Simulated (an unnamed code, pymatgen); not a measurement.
# Zn2PBr: diffraction from a script

Wanted: positions, intensities and indices of the lines of Zn2PBr. A made-up structure: cell and coordinates come from a r2SCAN relaxation of a made-up starting structure.

Library: pymatgen 2026.9.24; kinematic powder X-ray diffraction, neutral independent atoms without anomalous dispersion, Lorentz-polarisation factor of an unpolarised beam without monochromator. For the neutron runs: kinematic powder neutron diffraction, constant wavelength, bound coherent scattering lengths of natural elements, Lorentz factor 1/(sin² θ cos θ), nuclear scattering alone.

## Run 1: X-rays of λ = 0.7749 Å

File sample.cif:

```cif
data_sample
_cell_length_a 3.76797
_cell_length_b 3.76797
_cell_length_c 18.81720
_cell_angle_alpha 90.0000
_cell_angle_beta 90.0000
_cell_angle_gamma 120.0000
_space_group_name_H-M_alt 'R-3m'
_space_group_IT_number 166
loop_
_space_group_symop_operation_xyz
  'x,y,z'
  '-x,-y,-z'
  '-y,x-y,z'
  'y,-x+y,-z'
  '-x+y,-x,z'
  'x-y,x,-z'
  'y,x,-z'
  '-y,-x,z'
  'x-y,-y,-z'
  '-x+y,y,z'
  '-x,-x+y,-z'
  'x,x-y,z'
  'x+333333/1000000,y+666667/1000000,z+666667/1000000'
  '-x+333333/1000000,-y+666667/1000000,-z+666667/1000000'
  '-y+333333/1000000,x-y+666667/1000000,z+666667/1000000'
  'y+333333/1000000,-x+y+666667/1000000,-z+666667/1000000'
  '-x+y+333333/1000000,-x+666667/1000000,z+666667/1000000'
  'x-y+333333/1000000,x+666667/1000000,-z+666667/1000000'
  'y+333333/1000000,x+666667/1000000,-z+666667/1000000'
  '-y+333333/1000000,-x+666667/1000000,z+666667/1000000'
  'x-y+333333/1000000,-y+666667/1000000,-z+666667/1000000'
  '-x+y+333333/1000000,y+666667/1000000,z+666667/1000000'
  '-x+333333/1000000,-x+y+666667/1000000,-z+666667/1000000'
  'x+333333/1000000,x-y+666667/1000000,z+666667/1000000'
  'x+666667/1000000,y+333333/1000000,z+333333/1000000'
  '-x+666667/1000000,-y+333333/1000000,-z+333333/1000000'
  '-y+666667/1000000,x-y+333333/1000000,z+333333/1000000'
  'y+666667/1000000,-x+y+333333/1000000,-z+333333/1000000'
  '-x+y+666667/1000000,-x+333333/1000000,z+333333/1000000'
  'x-y+666667/1000000,x+333333/1000000,-z+333333/1000000'
  'y+666667/1000000,x+333333/1000000,-z+333333/1000000'
  '-y+666667/1000000,-x+333333/1000000,z+333333/1000000'
  'x-y+666667/1000000,-y+333333/1000000,-z+333333/1000000'
  '-x+y+666667/1000000,y+333333/1000000,z+333333/1000000'
  '-x+666667/1000000,-x+y+333333/1000000,-z+333333/1000000'
  'x+666667/1000000,x-y+333333/1000000,z+333333/1000000'
loop_
_atom_site_label
_atom_site_type_symbol
_atom_site_fract_x
_atom_site_fract_y
_atom_site_fract_z
_atom_site_occupancy
  Br1 Br 0.000000 0.000000 0.000000 1
  Zn1 Zn 0.000000 0.000000 0.77310 1
  P1 P 0.666667 0.333333 0.833333 1
```

run.py:

```python
from pymatgen.analysis.diffraction.xrd import XRDCalculator
from pymatgen.io.cif import CifParser

s = CifParser("sample.cif", occupancy_tolerance=1.01).parse_structures(primitive=False)[0]
print(s.composition.formula, "|", len(s), "sites | density %.3f g/cm^3" % s.density)
calc = XRDCalculator(wavelength=0.7749, debye_waller_factors={"Br": 0.83, "Zn": 0.92, "P": 1.04})
pat = calc.get_pattern(s, two_theta_range=(1, 40))
print("2theta      d       I   hkl x multiplicity")
for tt, d, i, hkls in zip(pat.x, pat.d_hkls, pat.y, pat.hkls):
    if i >= 0.1:
        print("%7.3f %7.4f %7.2f  " % (tt, d, i) + " ".join("(" + " ".join(map(str, h["hkl"])) + ")x%d" % h["multiplicity"] for h in hkls))
```

```console
$ python run.py
```

```text
Zn6 P3 Br3 | 12 sites | density 5.204 g/cm^3
2theta      d       I   hkl x multiplicity
  7.083  6.2724    0.62  (0 0 0 3)x2
 13.843  3.2152   15.37  (1 0 -1 1)x12
 14.193  3.1362    0.44  (0 0 0 6)x2
 14.439  3.0830    1.47  (1 0 -1 2)x12
 16.617  2.6813  100.00  (1 0 -1 4)x12
 18.083  2.4654   31.56  (1 0 -1 5)x12
 21.359  2.0908   10.91  (0 0 0 9)x2
 21.525  2.0748    4.21  (1 0 -1 7)x12
 23.431  1.9081   19.23  (1 0 -1 8)x12
 23.736  1.8840   42.11  (2 -1 -1 0)x6
 27.500  1.6301    3.63  (1 0 -1 10)x12
 27.580  1.6255    2.19  (2 0 -2 1)x12
 27.762  1.6150    0.33  (2 -1 -1 6)x12
 27.893  1.6076    0.22  (2 0 -2 2)x12
 28.610  1.5681    0.91  (0 0 0 12)x2
 29.114  1.5415   17.58  (2 0 -2 4)x12
 29.633  1.5151    2.38  (1 0 -1 11)x12
 30.001  1.4970    6.50  (2 0 -2 5)x12
 32.142  1.3996   16.79  (2 -1 -1 9)x12
 32.256  1.3948    0.98  (2 0 -2 7)x12
 33.597  1.3406    5.64  (2 0 -2 8)x12
 34.054  1.3231    6.60  (1 0 -1 13)x12
 35.980  1.2545    0.18  (0 0 0 15)x2
 36.330  1.2428    4.53  (1 0 -1 14)x12
 36.638  1.2327    1.35  (2 0 -2 10)x12
 36.699  1.2307    1.58  (3 -1 -2 1)x24
 37.504  1.2052    2.13  (2 -1 -1 12)x12
 37.902  1.1930   13.14  (3 -1 -2 4)x24
 38.315  1.1807    0.82  (2 0 -2 11)x12
 38.608  1.1720    4.96  (3 -1 -2 5)x24
```

It took 1.3 s on 4 threads of Intel(R) Xeon(R) Platinum 8375C CPU @ 2.90GHz (Ice Lake), on a shared host, peak memory 0.16 GiB.

30 lines are printed; the strongest is 104 at 16.62° (d = 2.681 Å).

## Run 2: neutrons of λ = 1.909 Å

run.py:

```python
from pymatgen.analysis.diffraction.neutron import NDCalculator
from pymatgen.io.cif import CifParser

s = CifParser("sample.cif", occupancy_tolerance=1.01).parse_structures(primitive=False)[0]
print(s.composition.formula, "|", len(s), "sites | density %.3f g/cm^3" % s.density)
calc = NDCalculator(wavelength=1.909)
pat = calc.get_pattern(s, two_theta_range=(0, 90))
print("2theta      d       I   hkl x multiplicity")
for tt, d, i, hkls in zip(pat.x, pat.d_hkls, pat.y, pat.hkls):
    if i >= 2:
        print("%7.3f %7.4f %7.2f  " % (tt, d, i) + " ".join("(" + " ".join(map(str, h["hkl"])) + ")x%d" % h["multiplicity"] for h in hkls))
```

```console
$ python run.py
```

```text
Zn6 P3 Br3 | 12 sites | density 5.204 g/cm^3
2theta      d       I   hkl x multiplicity
 17.506  6.2724    3.67  (0 0 0 3)x2
 34.540  3.2152    3.35  (1 0 -1 1)x12
 35.438  3.1362    2.07  (0 0 0 6)x2
 41.708  2.6813  100.00  (1 0 -1 4)x12
 45.555  2.4654   15.82  (1 0 -1 5)x12
 54.326  2.0908    7.40  (0 0 0 9)x2
 54.780  2.0748    8.77  (1 0 -1 7)x12
 60.031  1.9081   32.22  (1 0 -1 8)x12
 60.880  1.8840   63.22  (2 -1 -1 0)x6
 63.876  1.8044    2.12  (2 -1 -1 3)x12
 71.683  1.6301   10.38  (1 0 -1 10)x12
 72.460  1.6150    3.89  (2 -1 -1 6)x12
 74.991  1.5681    2.92  (0 0 0 12)x2
 76.516  1.5415   39.34  (2 0 -2 4)x12
 78.100  1.5151    7.86  (1 0 -1 11)x12
 79.230  1.4970    6.98  (2 0 -2 5)x12
 85.997  1.3996   24.20  (2 -1 -1 9)x12
 86.367  1.3948    4.83  (2 0 -2 7)x12
```

Run time: 1.3 s on 4 threads of Intel(R) Xeon(R) Platinum 8375C CPU @ 2.90GHz (Ice Lake), with other jobs on the host, peak memory 0.16 GiB.

18 lines are printed; the strongest is 104 at 41.71° (d = 2.681 Å).

## Run 3: Cu Kβ1 X-rays, λ = 1.39222 Å

File run.py:

```python
from pymatgen.analysis.diffraction.xrd import XRDCalculator
from pymatgen.core import Structure

s = Structure.from_file("sample.cif")
print(s.composition.formula, "|", len(s), "sites | density %.3f g/cm^3" % s.density)
calc = XRDCalculator(wavelength="CuKb1", debye_waller_factors={"Br": 0.41, "Zn": 0.56, "P": 0.66})
pat = calc.get_pattern(s, two_theta_range=(10, 65))
print("2theta      d       I   hkl x multiplicity")
for tt, d, i, hkls in zip(pat.x, pat.d_hkls, pat.y, pat.hkls):
    if i >= 1:
        print("%7.3f %7.4f %7.2f  " % (tt, d, i) + " ".join("(" + " ".join(map(str, h["hkl"])) + ")x%d" % h["multiplicity"] for h in hkls))
```

```console
$ python run.py
```

```text
Zn6 P3 Br3 | 12 sites | density 5.204 g/cm^3
2theta      d       I   hkl x multiplicity
 25.008  3.2152   15.59  (1 0 -1 1)x12
 26.099  3.0830    1.46  (1 0 -1 2)x12
 30.095  2.6813  100.00  (1 0 -1 4)x12
 32.801  2.4654   31.35  (1 0 -1 5)x12
 38.895  2.0908   10.65  (0 0 0 9)x2
 39.207  2.0748    4.06  (1 0 -1 7)x12
 42.793  1.9081   18.59  (1 0 -1 8)x12
 43.368  1.8840   40.57  (2 -1 -1 0)x6
 50.559  1.6301    3.45  (1 0 -1 10)x12
 50.713  1.6255    2.08  (2 0 -2 1)x12
 53.690  1.5415   16.51  (2 0 -2 4)x12
 54.703  1.5151    2.20  (1 0 -1 11)x12
 55.423  1.4970    6.09  (2 0 -2 5)x12
 59.651  1.3996   15.63  (2 -1 -1 9)x12
 62.563  1.3406    5.26  (2 0 -2 8)x12
 63.485  1.3231    6.14  (1 0 -1 13)x12
```

Run time: 1.3 s on 4 threads of Intel(R) Xeon(R) Platinum 8375C CPU @ 2.90GHz (Ice Lake), on a shared host, peak memory 0.17 GiB.

16 lines are printed; the strongest is 104 at 30.09° (d = 2.681 Å).

**Reading.** The cell of run 1 is trigonal, R-3m. All indices obey -h+k+l=3n, so the lattice is rhombohedrally centred (R). The space group sets no further condition on zones or rows. Absences alone leave R3, R-3, R32, R3m and R-3m; intensities must choose among them. pymatgen writes hexagonal indices with four numbers and prints one member of each family of equal d, which need not be the member that the centring allows; its multiplicities count absent members too.

[Logs are printed without paths, hosts, clocks, repeated set-up lines and the standing remarks that a program may print on its own settings, such as how far it seeks lower states.]

[A formula made up here can match a known compound.]
